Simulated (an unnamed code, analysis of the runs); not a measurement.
# Scatterers in a linear Cu chain, part 5 of 6

Which defect blocks the current most, and in which spin?

unnamed code; DFT LDA, plane waves, PAW; relaxation of a chain's period (the session's first sound run).

So far, conductance of the junction (G₀): step 5 (transmission between the leads, k-mesh 1×1×4, spin collinear) 0.748; step 8 (transmission between the leads, k-mesh 1×1×5, spin none) 0.700.

### Step 10. Relaxation of the scattering region, k-mesh 1×1×2, spin none

This step: DFT LDA, plane waves, PAW; relaxation of a junction in a chain, ends held (unnamed code).

System of this step: linear Cu chain, two Cu replaced by Cs, 2 periods apart. The cell holds 13 atoms: 11 Cu and 2 Cs. Its edges and angles: a = 7.500 Å, b = 7.500 Å, c = 32.825 Å, α = 90.0°, β = 90.0°, γ = 90.0°. Regions: held atoms, 8 atoms (8 Cu); free atoms, 5 atoms (3 Cu and 2 Cs). Vacuum lies along a and b. The structure's axis is c.

5 atoms at the defect are free to relax, while 8 stay where the perfect chain has them, so that the ends still repeat as a lead.

Contents of input.yaml:

```yaml
crystal:
  lattice:
    - [7.5, 0.0, 0.0]
    - [0.0, 7.5, 0.0]
    - [0.0, 0.0, 32.8245091194]
  atoms:
    - { symbol: Cu, position: [0.5, 0.5, 0.0] }
    - { symbol: Cu, position: [0.5, 0.5, 0.067474227] }
    - { symbol: Cu, position: [0.5, 0.5, 0.134948455] }
    - { symbol: Cu, position: [0.5, 0.5, 0.202422682] }
    - { symbol: Cu, position: [0.5, 0.5, 0.26989691] }
    - { symbol: Cs, position: [0.5, 0.5, 0.368079898] }
    - { symbol: Cu, position: [0.5, 0.5, 0.466262886] }
    - { symbol: Cs, position: [0.5, 0.5, 0.564445875] }
    - { symbol: Cu, position: [0.5, 0.5, 0.662628863] }
    - { symbol: Cu, position: [0.5, 0.5, 0.73010309] }
    - { symbol: Cu, position: [0.5, 0.5, 0.797577318] }
    - { symbol: Cu, position: [0.5, 0.5, 0.865051545] }
    - { symbol: Cu, position: [0.5, 0.5, 0.932525773] }
kpoints:
  mp_grid: { grid: [1, 1, 2] }
scf:
  occupations: { method: fermi_dirac, width: 0.05 }
hamiltonian:
  xc: lda
relax:
  constraints: [{ sites: [0, 1, 2, 3, 9, 10, 11, 12] }]
  f_tol: 0.03
  max_steps: 40
```

The run is started by

```bash
dft run input.yaml --threads 4 --pin off --max-ram 8192MiB --backend cpu --events-out ev --progress --plain --runs-dir out
```

Numbers of over 12 decimals in the logs are rounded to 6 here.

Log:

```text
[...]
Crystal: 13 atoms, lattice volume = 1846.379 Å³
Basis set: ecut = 420 eV, 36125 PW (Γ)
Bands: 137, of which v1, the nominal top of the filled ones, is band 114 counted from 1 (113 counted from 0)
Symmetry: 16 space group operations
[...]
k-points: 2
[...]
SCF iter   1: F=—  HF=-83095.122574 eV  |F-HF|=—  |Δ(HF+E_count)|=         —  Δρ=8.47e-3  dr2=4.00e0  ethr=1.77e-3  ⟨swp⟩=10.0  Hψ=1332  notcnv=0  defer=8
[...]
SCF iter  14: F=-83094.745547 eV  HF=-83094.745563 eV  |F-HF|=1.63e-5  |Δ(HF+E_count)|=   3.92e-7  Δρ=2.88e-5  dr2=1.79e-5  ethr=9.91e-9  ⟨swp⟩=3.0  Hψ=809  notcnv=0
SCF 1 converged in 14 iterations: F = -83094.745547 eV  dr2 = 1.79e-5
[...]
relax step   1: F+E_penalty+E_count = -83094.74554703 eV  Δ(F+E_penalty+E_count) = +0.000e0 eV  max|allowed force component| = 1.986e-1 eV/Å  Δτ_max = 0.0000 Å  (14 SCF iters, dr2 threshold 2.25e-5 eV, accepted)
[...]
SCF iter   8: F=-83094.751338 eV  HF=-83094.751339 eV  |F-HF|=1.49e-6  |Δ(HF+E_count)|=   1.48e-8  Δρ=8.94e-6  dr2=1.74e-6  ethr=1.09e-9  ⟨swp⟩=3.5  Hψ=698  notcnv=0
SCF 2 converged in 8 iterations: F = -83094.751338 eV  dr2 = 1.74e-6
relax step   2: F+E_penalty+E_count = -83094.75133761 eV  Δ(F+E_penalty+E_count) = -5.791e-3 eV  max|allowed force component| = 1.384e-1 eV/Å  Δτ_max = 0.0145 Å  (8 SCF iters, dr2 threshold 2.47e-6 eV, accepted)
SCF iter   1: F=—  HF=-83094.761975 eV  |F-HF|=—  |Δ(HF+E_count)|=         —  Δρ=4.36e-4  dr2=7.71e-3  ethr=6.90e-5  ⟨swp⟩=5.0  Hψ=724  notcnv=0  defer=33
[...]
SCF iter   9: F=-83094.759747 eV  HF=-83094.759748 eV  |F-HF|=7.05e-7  |Δ(HF+E_count)|=   6.28e-8  Δρ=5.53e-6  dr2=8.32e-7  ethr=5.27e-10  ⟨swp⟩=3.0  Hψ=672  notcnv=0
SCF 3 converged in 9 iterations: F = -83094.759747 eV  dr2 = 8.32e-7
[...]
relax step   3: F+E_penalty+E_count = -83094.75974696 eV  Δ(F+E_penalty+E_count) = -8.409e-3 eV  max|allowed force component| = 7.710e-3 eV/Å  Δτ_max = 0.0628 Å  (9 SCF iters, dr2 threshold 1.20e-6 eV, accepted)
[...]
SCF iter   5: F=-83094.759748 eV  HF=-83094.759748 eV  |F-HF|=7.11e-8  |Δ(HF+E_count)|=   8.21e-9  Δρ=1.96e-6  dr2=8.03e-8  ethr=4.41e-11  ⟨swp⟩=4.0  Hψ=794  notcnv=0
SCF 4 converged in 5 iterations: F = -83094.759748 eV  dr2 = 8.03e-8
relax step   4: F+E_penalty+E_count = -83094.75974757 eV  Δ(F+E_penalty+E_count) = -6.144e-7 eV  max|allowed force component| = 7.613e-3 eV/Å  Δτ_max = 0.0000 Å  (5 SCF iters, accepted)
SCF converged after 5 iterations
Free energy (F): -83094.759748 eV
[...]
Internal energy: -83094.616500 eV  (E = F + TS)
E sigma→0 (E₀):  -83094.688124 eV
Entropy (-TS):   -0.143248 eV (-11.019 meV/atom)
Fermi energy:    -2.565219 eV
[...]
--- Forces (eV/Å), atoms counted from 1 ---
  atom   1  Cu    -0.00000000    -0.00000000     0.06829500
  atom   2  Cu     0.00000000    -0.00000000    -0.05890089
  atom   3  Cu     0.00000000    -0.00000000    -0.01011457
  atom   4  Cu     0.00000000     0.00000000     0.24783015
  atom   5  Cu    -0.00000000     0.00000000     0.00761265
  atom   6  Cs     0.00000000     0.00000000     0.00057884
  atom   7  Cu    -0.00000000     0.00000000     0.00000000
  atom   8  Cs     0.00000000    -0.00000000    -0.00057884
  atom   9  Cu    -0.00000000    -0.00000000    -0.00761265
  atom  10  Cu     0.00000000     0.00000000    -0.24783015
  atom  11  Cu     0.00000000    -0.00000000     0.01011457
  atom  12  Cu     0.00000000     0.00000000     0.05890089
  atom  13  Cu    -0.00000000    -0.00000000    -0.06829500
  max |Σ_I F_I| component: 4.33e-24 eV/Å
--- Relaxed structure (4 steps of the walk, 4 accepted, 0 SCFs on fresh bases) ---
  F+E_penalty+E_count = -83094.75974757 eV   max|allowed force component| = 7.613e-3 eV/Å
  atoms:
    - { symbol: Cu, position: [0.5, 0.5, -1.9230768046372648e-10] }
    - { symbol: Cu, position: [0.5, 0.5, 0.067474] }
    - { symbol: Cu, position: [0.5, 0.5, 0.134948] }
    - { symbol: Cu, position: [0.5, 0.5, 0.202423] }
    - { symbol: Cu, position: [0.5, 0.5, 0.270525] }
    - { symbol: Cs, position: [0.5, 0.5, 0.365727] }
    - { symbol: Cu, position: [0.5, 0.5, 0.466263] }
    - { symbol: Cs, position: [0.5, 0.5, 0.566798] }
    - { symbol: Cu, position: [0.5, 0.5, 0.662001] }
    - { symbol: Cu, position: [0.5, 0.5, 0.730103] }
    - { symbol: Cu, position: [0.5, 0.5, 0.797577] }
    - { symbol: Cu, position: [0.5, 0.5, 0.865052] }
    - { symbol: Cu, position: [0.5, 0.5, 0.932526] }
```

The job ended after 28 s (4 threads of Arm Neoverse V2, shared host; peak memory 2.5 GiB; 1.8 min of CPU time).

The steps of the relaxation:

| step | energy less that of the first step (eV) | largest force component (eV/Å) |
| --- | --- | --- |
| 1 | 0.0000 | 0.1986 |
| 2 | -0.0058 | 0.1384 |
| 3 | -0.0142 | 0.0077 |
| 4 | -0.0142 | 0.0076 |

The run keeps the 16 symmetry operations that it works with, so distortions that break them were not tested.

The atoms that moved most (Å):

| atom | dx | dy | dz | length |
| --- | --- | --- | --- | --- |
| Cs6 | 0.000 | 0.000 | -0.077 | 0.077 |
| Cs8 | 0.000 | 0.000 | 0.077 | 0.077 |
| Cu9 | 0.000 | 0.000 | -0.021 | 0.021 |
| Cu5 | 0.000 | 0.000 | 0.021 | 0.021 |

Numbers from this step:

```
energy at zero smearing : -83094.6881 eV
```

The largest force component on a free atom ends at 0.008 eV/Å, under the limit of 0.03. The first Cs ends nearest to Cu at 3.12 Å and Cu at 3.30 Å.

### Step 11. Transmission between the leads, k-mesh 1×1×4, spin none

This step: DFT LDA, plane waves, PAW; transmission of a junction in a chain (unnamed code).

The transmission is computed for this geometry in the same way.

Contents of input.yaml:

```yaml
crystal:
  lattice:
    - [7.5, 0.0, 0.0]
    - [0.0, 7.5, 0.0]
    - [0.0, 0.0, 32.8245091194]
  atoms:
    - { symbol: Cu, position: [0.5, 0.5, -2.0e-10] }
    - { symbol: Cu, position: [0.5, 0.5, 0.0674742273] }
    - { symbol: Cu, position: [0.5, 0.5, 0.1349484548] }
    - { symbol: Cu, position: [0.5, 0.5, 0.2024226823] }
    - { symbol: Cu, position: [0.5, 0.5, 0.2705248818] }
    - { symbol: Cs, position: [0.5, 0.5, 0.3657274242] }
    - { symbol: Cu, position: [0.5, 0.5, 0.4662628863] }
    - { symbol: Cs, position: [0.5, 0.5, 0.5667983484] }
    - { symbol: Cu, position: [0.5, 0.5, 0.6620008908] }
    - { symbol: Cu, position: [0.5, 0.5, 0.7301030903] }
    - { symbol: Cu, position: [0.5, 0.5, 0.7975773178] }
    - { symbol: Cu, position: [0.5, 0.5, 0.8650515453] }
    - { symbol: Cu, position: [0.5, 0.5, 0.9325257728] }
kpoints:
  mp_grid: { grid: [1, 1, 4] }
scf:
  occupations: { method: fermi_dirac, width: 0.05 }
hamiltonian:
  xc: lda
output:
  transmission:
    e_range: [-2, 2]
    de: 0.035
    kmesh: [1, 1]
    reduced_basis: true
    leads: [[12, 0]]
  dos: { projected: true, e_range: [-4, 3] }
  write_potential: true
  write_density: true
  volumetric_format: npy
```

Log:

```text
[...]
Crystal: 13 atoms, lattice volume = 1846.379 Å³
Basis set: ecut = 420 eV, 36125 PW (Γ)
Bands: 137, of which v1, the nominal top of the filled ones, is band 114 counted from 1 (113 counted from 0)
Symmetry: 16 space group operations
[...]
k-points: 3 of 4
[...]
SCF iter   1: F=—  HF=-83095.340179 eV  |F-HF|=—  |Δ(HF+E_count)|=         —  Δρ=9.83e-3  dr2=6.89e0  ethr=1.77e-3  ⟨swp⟩=12.3  Hψ=2054  notcnv=0  defer=9
[...]
SCF iter  22: F=-83094.758980 eV  HF=-83094.758980 eV  |F-HF|=3.52e-8  |Δ(HF+E_count)|=   3.07e-9  Δρ=1.40e-6  dr2=4.36e-8  ethr=4.41e-11  ⟨swp⟩=2.0  Hψ=729  notcnv=0
SCF 1 converged in 22 iterations: F = -83094.758980 eV  dr2 = 4.36e-8
[...]
transmission: 41 of 246 steps passed
transmission: 82 of 246 steps passed
[...]
transmission: 246 of 246 steps passed
SCF converged after 22 iterations
Free energy (F): -83094.758980 eV
[...]
Internal energy: -83094.612540 eV  (E = F + TS)
E sigma→0 (E₀):  -83094.685760 eV
Entropy (-TS):   -0.146440 eV (-11.265 meV/atom)
Fermi energy:    -2.571372 eV
[...]
--- Band table (eV) ---
  k-point 0: bands = [... 110 lower, -2.7258, -2.6788, -2.6788, -2.6771, -1.9495, -1.4086, -0.8107, -0.6565, ... 19 higher]
  k-point 1: bands = [... 110 lower, -2.7229, -2.6789, -2.6789, -2.6372, -2.0250, -1.2905, -0.8594, -0.6995, ... 19 higher]
  k-point 2: bands = [... 110 lower, -2.7219, -2.6789, -2.6789, -2.5938, -2.0939, -1.1084, -1.0010, -0.7240, ... 19 higher]
--- Transmission ---
  basis      : 497 plane waves across, 41 finite elements along
  points     : 1, standing for a mesh of 1 x 1
[...]
filled         : 13.2 meV over the level at which it is neutral
    channels       : 1.000000e0 a spin
[...]
junction   : crystal 0 to crystal 0, -0.41 to 30.20 Å
    transmission   : 7.542619e-2 a spin
[...]
conductance    : 1.0473e13 S/m² at 300 K (1.0622e13 on every other energy)
[...]
resistance     : 9.0032e-2 Ω µm² beyond half of each lead's own
```

The job ended after 77 s (4 threads; peak memory 3.6 GiB; 4.8 min of CPU time).

This step gave:

```yaml
energy_at_zero_smearing: -83094.6858 eV
transmission_at_the_energy_nearest_the_fermi_level_one_spin: 0.07543
step_of_the_lead_s_hamiltonian: 44.8 meV
conductance_of_the_junction: 0.07603 G₀
```

Table of transmission, one spin by energy, zero at the Fermi level:

| energy (eV) | transmission, one spin |
| --- | --- |
| -2.000 | 0.00446 |
| -1.790 | 0.0105 |
| -1.615 | 0.0294 |
| -1.405 | 0.307 |
| -1.335 | 1.000 |
| -1.195 | 0.628 |
| -0.985 | 0.850 |
| -0.810 | 0.168 |
| -0.600 | 0.0624 |
| -0.390 | 0.0553 |
| -0.215 | 0.0754 |
| -0.005 | 0.0754 |
| 0.205 | 0.0768 |
| 0.415 | 0.0846 |
| 0.590 | 0.0975 |
| 0.800 | 0.127 |
| 1.010 | 0.189 |
| 1.185 | 0.299 |
| 1.395 | 0.597 |
| 1.605 | 0.978 |
| 1.675 | 0.998 |
| 1.815 | 0.00151 |

The open channels of the lead, one spin by energy, zero at the Fermi level:

| energy (eV) | open channels of the lead, one spin |
| --- | --- |
| -2.000 | 1 |
| -1.895 | 3 |
| -1.790 | 3 |
| -1.685 | 3 |
| -1.615 | 3 |
| -1.510 | 3 |
| -1.405 | 3 |
| -1.300 | 3 |
| -1.195 | 4 |
| -1.090 | 4 |
| -0.985 | 4 |
| -0.915 | 6 |
| -0.810 | 6 |
| -0.705 | 6 |
| -0.600 | 6 |
| -0.495 | 4 |
| -0.390 | 4 |
| -0.285 | 4 |
| -0.215 | 4 |
| -0.110 | 4 |
| -0.005 | 1 |
| 0.100 | 1 |
| 0.205 | 1 |
| 0.310 | 1 |
| 0.415 | 1 |
| 0.485 | 1 |
| 0.590 | 1 |
| 0.695 | 1 |
| 0.800 | 1 |
| 0.905 | 1 |
| 1.010 | 1 |
| 1.115 | 1 |
| 1.185 | 1 |
| 1.290 | 1 |
| 1.395 | 1 |
| 1.500 | 1 |
| 1.605 | 1 |
| 1.710 | 1 |
| 1.815 | 1 |
| 1.885 | 1 |

Projected DOS an atom over height of the atomic layer and energy from the Fermi level. Layers: Cu Cu Cu Cu Cs Cu Cs Cu Cu Cu Cu Cu Cu (hydrogen named only where alone); broadened by a Gaussian of 0.15 eV, since few k-points sample the long cell.

Values in states/eV, 22 rows by 13 columns, each cell a mean:
```
 0.1  0.3  0.4  0.1  1.0  0.2  1.0  0.1  0.4  0.3  0.1  0.3  0.3
 0.0  0.2  0.2  0.0  0.5  0.1  0.5  0.0  0.2  0.2  0.0  0.2  0.2
 0.1  0.0  0.1  0.1  0.1  0.0  0.1  0.1  0.1  0.0  0.1  0.1  0.1
 0.7  0.0  0.5  0.3  0.2  0.1  0.2  0.3  0.5  0.0  0.7  0.2  0.2
 0.5  0.1  0.4  0.2  0.1  0.1  0.1  0.2  0.4  0.1  0.5  0.2  0.2
 1.0  1.1  0.6  0.4  0.1  0.1  0.1  0.4  0.6  1.1  1.0  1.1  1.1
 3.3  4.6  3.1  1.1  0.1  0.1  0.1  1.1  3.1  4.6  3.3  3.5  3.5
 3.9  7.4  6.3  2.0  0.1  0.2  0.1  2.0  6.3  7.4  3.9  5.8  5.8
 7.2  8.2  9.5  4.4  0.1  1.7  0.1  4.4  9.5  8.2  7.2  9.2  9.2
10.4  6.2  7.9 10.7  0.2 14.4  0.2 10.7  7.9  6.2 10.4  7.6  7.6
 5.3  4.9  4.2 11.8  0.4 21.3  0.4 11.8  4.2  4.9  5.3  4.9  4.9
 2.3  2.9  1.9  5.4  0.3  7.2  0.3  5.4  1.9  2.9  2.3  2.5  2.5
 2.4  1.8  2.9  3.8  0.1  1.0  0.1  3.8  2.9  1.8  2.4  2.1  2.1
 3.2  3.3  3.0  2.7  0.0  0.2  0.0  2.7  3.0  3.3  3.2  3.1  3.1
 1.7  1.3  0.9  0.7  0.0  0.0  0.0  0.7  0.9  1.3  1.7  1.6  1.6
 0.8  0.1  0.5  0.6  0.0  0.0  0.0  0.6  0.5  0.1  0.8  0.3  0.3
 0.5  0.1  0.5  0.5  0.0  0.0  0.0  0.5  0.5  0.1  0.5  0.3  0.3
 0.1  0.3  0.9  0.5  0.0  0.0  0.0  0.5  0.9  0.3  0.1  0.7  0.7
 0.3  0.6  0.7  0.3  0.0  0.0  0.0  0.3  0.7  0.6  0.3  0.4  0.4
 0.9  1.1  0.8  0.2  0.0  0.0  0.0  0.2  0.8  1.1  0.9  0.5  0.5
 0.8  0.6  0.3  0.1  0.0  0.0  0.0  0.1  0.3  0.6  0.8  0.9  0.9
 0.2  0.1  0.1  0.0  0.0  0.0  0.0  0.0  0.1  0.1  0.2  0.2  0.2
```
Columns: height of the atomic layer (Å) from 2.21 to 32.8 (not evenly spaced); rows upwards: energy from the Fermi level (eV) from -3.98 to 1.47.

The conductance is 0.0760 G₀, with 1 channel a spin open in the lead. The lead's Hamiltonian steps by 44.8 meV, which the program calls too much for a lead.

### Step 12. Conductance and thermopower from T(E)

This step: Landauer integrals over the computed T(E), interpolated linearly between its energies (analysis of the runs above).

This step gave:

| Item | Value |
| --- | --- |
| conductance at 300 K, interpolated from T(E) | 0.07611 G₀ |
| thermopower at 300 K | 3.193 μV/K |
| Lorenz number over L0 | 1.026 |

T(E) held rigid; rough near sharp steps of T(E). Table of conductance at 300 K by shift of the leads' level:

| shift of the leads' level (eV) | conductance at 300 K (G₀) |
| --- | --- |
| -1.65 | 0.0251 |
| -1.55 | 0.0582 |
| -1.40 | 0.409 |
| -1.30 | 0.489 |
| -1.20 | 0.313 |
| -1.10 | 0.239 |
| -0.95 | 0.600 |
| -0.85 | 0.260 |
| -0.75 | 0.122 |
| -0.65 | 0.0746 |
| -0.50 | 0.0557 |
| -0.40 | 0.0558 |
| -0.30 | 0.0630 |
| -0.15 | 0.0835 |
| -0.05 | 0.0788 |
| 0.05 | 0.0753 |
| 0.15 | 0.0759 |
| 0.30 | 0.0797 |
| 0.40 | 0.0840 |
| 0.50 | 0.0902 |
| 0.65 | 0.104 |
| 0.75 | 0.119 |
| 0.85 | 0.139 |
| 0.95 | 0.168 |
| 1.10 | 0.239 |
| 1.20 | 0.318 |
| 1.30 | 0.438 |
| 1.40 | 0.612 |
| 1.55 | 0.900 |
| 1.65 | 0.971 |

T(E) held rigid; rough near sharp steps of T(E). Table of thermopower at 300 K by shift of the leads' level:

| shift of the leads' level (eV) | thermopower at 300 K (μV/K) |
| --- | --- |
| -1.65 | -55.2 |
| -1.55 | -84.2 |
| -1.45 | -105 |
| -1.40 | -75.2 |
| -1.30 | 57.0 |
| -1.20 | -8.45 |
| -1.10 | -56.8 |
| -1.05 | -79.0 |
| -0.95 | 38.1 |
| -0.85 | 64.3 |
| -0.75 | 48.5 |
| -0.65 | 27.3 |
| -0.60 | 18.3 |
| -0.50 | 4.91 |
| -0.40 | -4.60 |
| -0.30 | -13.1 |
| -0.20 | -13.2 |
| -0.15 | -4.97 |
| -0.05 | 6.43 |
| 0.05 | 0.773 |
| 0.15 | -1.44 |
| 0.20 | -2.11 |
| 0.30 | -3.29 |
| 0.40 | -4.53 |
| 0.50 | -5.93 |
| 0.60 | -7.54 |
| 0.65 | -8.44 |
| 0.75 | -10.4 |
| 0.85 | -12.7 |
| 0.95 | -15.3 |
| 1.05 | -18.1 |
| 1.10 | -19.6 |
| 1.20 | -22.6 |
| 1.30 | -24.5 |
| 1.40 | -23.4 |
| 1.45 | -20.8 |
| 1.55 | -11.4 |
| 1.65 | 3.75 |

The two levels move by half the bias each and T(E) is held rigid. Current from the zero-bias T(E) against bias:

| bias (V) | current from the zero-bias T(E) (μA) |
| --- | --- |
| 0.000 | 0 |
| 0.100 | 0.592 |
| 0.200 | 1.20 |
| 0.300 | 1.81 |
| 0.400 | 2.42 |
| 0.500 | 3.01 |
| 0.600 | 3.57 |
| 0.700 | 4.12 |
| 0.800 | 4.66 |
| 0.900 | 5.20 |
| 1.000 | 5.76 |
| 1.100 | 6.34 |
| 1.200 | 6.95 |
| 1.300 | 7.61 |
| 1.400 | 8.35 |
| 1.500 | 9.20 |
| 1.600 | 10.2 |
| 1.700 | 11.6 |
| 1.800 | 13.4 |
| 1.900 | 16.0 |
| 2.000 | 19.2 |

The thermopower is 3.19 μV/K. The Lorenz ratio is 1.03, where the Wiedemann-Franz law gives 1. Moving the level by up to 0.1 eV either way gives -0.58 to 6.4 μV/K.

[end of part 5 of 6]

[Logs are printed without paths, hosts, clocks, repeated set-up lines and the standing remarks that a program may print on its own settings, such as how far it seeks lower states.]

[Hosts, paths, dates, database ids (printed as entryN), source tags and the programs' standing remarks are cut or masked in the printed files.]
